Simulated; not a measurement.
# Simulated STM of Au(100)-p(2x2)-Br, bridge site, part 3 of 3

Aim: Tersoff-Hamann images and vacuum spectra of Au(100)-p(2x2)-Br, bridge site.

Plane-wave DFT, PBE-D3(BJ), built-in PAW (the session's first sound run).

So far, work function, upper face (eV): step 2 (relaxing the slab) 5.50; step 3 (images and spectra) 5.49.

**4. A changed input**

Level of this step: plane-wave DFT, PBE-D3(BJ), built-in PAW; Tersoff-Hamann images.

A run with a changed input: it repeats the earlier run that gave the images with kpoints.mp_grid.grid from [10, 10, 1] to [3, 3, 1]; its output block differs too.

input.yaml reads:

```yaml
crystal:
  lattice:
    - [5.7699913345, 0.0, 0.0]
    - [0.0, 5.7699913345, 0.0]
    - [0.0, 0.0, 25.295992647]
  atoms:
    - { symbol: Au, position: [0.25, 0.25, 0.336021603] }
    - { symbol: Au, position: [0.25, 0.75, 0.336021603] }
    - { symbol: Au, position: [0.75, 0.25, 0.336021603] }
    - { symbol: Au, position: [0.75, 0.75, 0.336021603] }
    - { symbol: Au, position: [0.0, 0.0, 0.4166667878] }
    - { symbol: Au, position: [0.0, 0.5, 0.4166667878] }
    - { symbol: Au, position: [0.5, 0.0, 0.4166667878] }
    - { symbol: Au, position: [0.5, 0.5, 0.4166667878] }
    - { symbol: Au, position: [0.25, 0.2480759894, 0.4991362016] }
    - { symbol: Au, position: [0.25, 0.7519240106, 0.4991362016] }
    - { symbol: Au, position: [0.75, 0.2462612988, 0.4995132131] }
    - { symbol: Au, position: [0.75, 0.7537387012, 0.4995132131] }
    - { symbol: Au, position: [-0.0108222803, 0.0, 0.5833420368] }
    - { symbol: Au, position: [-0.0007682755, 0.5, 0.5796235793] }
    - { symbol: Au, position: [0.5108222803, 0.0, 0.5833420368] }
    - { symbol: Au, position: [0.5007682755, 0.5, 0.5796235793] }
    - { symbol: Br, position: [0.25, 0.0, 0.6680023571] }
kpoints:
  mp_grid: { grid: [3, 3, 1] }
hamiltonian:
  xc: pbe
  dispersion: d3bj
scf:
  occupations: { method: fermi_dirac, width: 0.05 }
  convergence: { dr2_threshold: 1.0e-09 }
  n_extra_bands: 33
efield:
  axis: 3
  dipole_correction: true
  ramp_position: 0.97
  ramp_width: 0.06
output:
  band_densities: [{ e_range: [-0.4, 0] }, { e_range: [0, 0.4] }]
  write_potential: true
  write_density: true
  volumetric_format: npy
```

Command:

```bash
$ dft run input.yaml --threads 4 --pin off --max-ram 12288MiB --backend cpu --events-out ev --progress --plain --runs-dir out
```

Numbers of over 12 decimals in the logs are rounded to 6 here.

Output:

```text
[...]
Crystal: 17 atoms, lattice volume = 842.174 Å³
Basis set: ecut = 420 eV, 16545 PW (Γ)
Bands: 189, of which v1, the nominal top of the filled ones, is band 156 counted from 1 (155 counted from 0)
Symmetry: 4 space group operations
[...]
k-points: 4 of 9
[...]
SCF iter   1: F=—  HF=-213177.455637 eV  |F-HF|=—  |Δ(HF+E_count)|=         —  Δρ=3.21e-3  dr2=9.47e-1  ethr=1.77e-3  p=-0.130 e·Å  D=-2.80e-2 V/Å  ΔV_dip=0.71 eV  dr2_dipole=1.31e-1  V_vac-E_F(+/−)=5.29/4.58 eV  ⟨swp⟩=8.2  Hψ=3407  notcnv=0  defer=57
[...]
SCF iter  11: F=-213177.381010 eV  HF=-213177.381010 eV  |F-HF|=2.30e-9  |Δ(HF+E_count)|=   1.80e-8  Δρ=3.63e-7  dr2=9.16e-10  ethr=1.00e-12  p=-0.083 e·Å  D=-1.78e-2 V/Å  ΔV_dip=0.45 eV  dr2_dipole=2.04e-11  V_vac-E_F(+/−)=5.51/5.06 eV  ⟨swp⟩=21.8  Hψ=4101  notcnv=0
SCF 1 converged in 11 iterations: F = -213177.381010 eV  dr2 = 9.16e-10
[...]
SCF converged after 11 iterations
Free energy (F): -213177.381010 eV
[...]
Internal energy: -213177.331621 eV  (E = F + TS)
E sigma→0 (E₀):  -213177.356315 eV
Entropy (-TS):   -0.049389 eV (-2.905 meV/atom)
Fermi energy:    3.416331 eV
Dipole field:    D = -0.017816 V/Å  (p = -0.082917 e·Å, saw-weighted, corrected)
Work function:   Φ+ = 5.5076 eV   Φ− = 5.0569 eV
[...]
--- Band table (eV) ---
  k-point 0: bands = [... 152 lower, 3.1480, 3.1573, 3.1764, 3.2286, 3.4641, 3.4642, 3.7978, 3.9231, ... 29 higher]
  k-point 1: bands = [... 152 lower, 2.2316, 3.1268, 3.6593, 3.6906, 4.0958, 4.5644, 4.5716, 4.5931, ... 29 higher]
  k-point 2: bands = [... 152 lower, 2.4792, 3.3615, 3.6827, 3.7030, 4.2563, 4.5456, 4.5517, 4.6945, ... 29 higher]
  k-point 3: bands = [... 152 lower, 1.7836, 2.1275, 2.3086, 2.8663, 3.3244, 3.7916, 4.0721, 4.9289, ... 29 higher]
--- Band densities, each state counted as filled ---
  window                                       electrons  max residual (eV)  cut levels
  e_range: [-0.4, 0]                            2.888889             9.3e-7           0
  e_range: [0, 0.4]                             3.333333             1.2e-5           0
```

The job ended after 36 s (4 threads of Arm Neoverse V1, shared host; peak memory 2.8 GiB; 2.1 min of CPU time).

```tsv
quantity	this run	earlier run	difference
work function, upper face (eV)	5.508	5.493	0.015
work function, lower face (eV)	5.057	5.031	0.025
dipole along the normal (e·Å)	-0.08292	-0.08486	0.0019
decay constant at -0.4 V (Å⁻¹)	1.283	1.339	-0.056
decay constant at +0.4 V (Å⁻¹)	1.363	1.288	0.075
```

What moves beyond 0.01 in its unit (for the dipole 0.5 % and 5e-5 e·Å): decay constant at +0.4 V (+0.0752 Å⁻¹), decay constant at -0.4 V (-0.056 Å⁻¹), dipole along the normal (+0.00195 e·Å), work function, lower face (+0.0254 eV) and work function, upper face (+0.0148 eV).

The change shows in the results, which are not taken further.

**5. A changed input**

This step: plane-wave DFT, PBE-D3(BJ), built-in PAW; Tersoff-Hamann images, but for the change named below.

An input spoilt on purpose, to show how the run answers: it repeats the earlier run that gave the images with hamiltonian.xc from pbe to b3-lyp, and scf.max_iter set to 100; its output block differs too.

Edit input.yaml of step 4 so:

```diff
@@ -24,5 +24,5 @@
 kpoints:
-  mp_grid: { grid: [3, 3, 1] }
+  mp_grid: { grid: [10, 10, 1] }
 hamiltonian:
-  xc: pbe
+  xc: b3-lyp
   dispersion: d3bj
@@ -32,2 +32,3 @@
   n_extra_bands: 33
+  max_iter: 100
 efield:
```

Output:

```text
Error: YAML parse error: error: line 27 column 7: hamiltonian.xc: unknown variant `b3-lyp`, expected one of `lda`, `lda-pw`, `pw92`, `pbe`, `pbesol`, `rpbe`, `revpbe`, `blyp`, `pbe0`, `revpbe0`, `b3lyp`, `b3lyp5`, `hse06`, `wpbeh`, `hiss`, `lc_wpbe`, `cam_b3lyp`, `hf`, `r2scan`, `r2scanh`, `r2scan0`, `r2scan50`
  --> <input>:27:7
   |
25 |   mp_grid: { grid: [10, 10, 1] }
26 | hamiltonian:
27 |   xc: b3-lyp
   |       ^ hamiltonian.xc: unknown variant `b3-lyp`, expected one of `lda`, `lda-pw`, `pw92`, `pbe`, `pbesol`, `rpbe`, `revpbe`, `blyp`, `pbe0`, `revpbe0`, `b3lyp`, `b3lyp5`, `hse06`, `wpbeh`, `hiss`, `lc_wpbe`, `cam_b3lyp`, `hf`, `r2scan`, `r2scanh`, `r2scan0`, `r2scan50`
28 |   dispersion: d3bj
29 | scf:
   |
```

It took 0.02 s on 4 threads; peak memory 0.021 GiB.

The input was rejected at the start.

The program's message: “Error: YAML parse error: error: line 27 column 7: hamiltonian.xc: unknown variant `b3-lyp`, expected one of `lda`, `lda-pw`, `pw92`, `pbe`, `pbesol`, `rpbe`, `revpbe`, `blyp`, `pbe0`, `revpbe0`, `b3ly …”

The fault put into the input: an unknown functional.

**6. Summary of results**

* work function: 5.49 eV
* filled states, sample bias -0.05 V, setpoint the mean density at 4 Å: corrugation 2.0 Å, highest over Br
* filled states, sample bias -0.4 V, setpoint the mean density at 4 Å: corrugation 1.8 Å, highest over Br
* filled states, sample bias -1.2 V, setpoint the mean density at 4 Å: corrugation 1.9 Å, highest over Br
* empty states, sample bias +0.05 V, setpoint the mean density at 4 Å: corrugation 2.3 Å, highest over Br
* empty states, sample bias +0.4 V, setpoint the mean density at 4 Å: corrugation 1.5 Å, highest over Br
* empty states, sample bias +1.2 V, setpoint the mean density at 4 Å: corrugation 1.4 Å, highest over Br

What this shows: The bright spots lie over Br in the filled states and over Br in the empty states, with corrugations from 1.4 to 2.3 Å. Between 3 and 5 Å the density falls as exp(−2κz) with κ from 1.22 to 1.38 Å⁻¹, so the current drops by a factor of 11 to 16 per ångström. Windows of 0.1 eV or less hold few states of the mesh, so their images are sensitive to sampling. The Tersoff-Hamann model takes an s-wave tip and leaves out forces between tip and sample. Images nearer than 3 Å are at the edge of what it can describe. The in-plane cell was held at the value typed in, not relaxed. Spin-orbit coupling is left out, which matters for the bands of elements this heavy.

[Logs are printed without paths, hosts, clocks, repeated set-up lines and the standing remarks that a program may print on its own settings, such as how far it seeks lower states.]

[Hosts, paths, dates, database ids (printed as entryN), source tags and the programs' standing remarks are cut or masked in the printed files.]
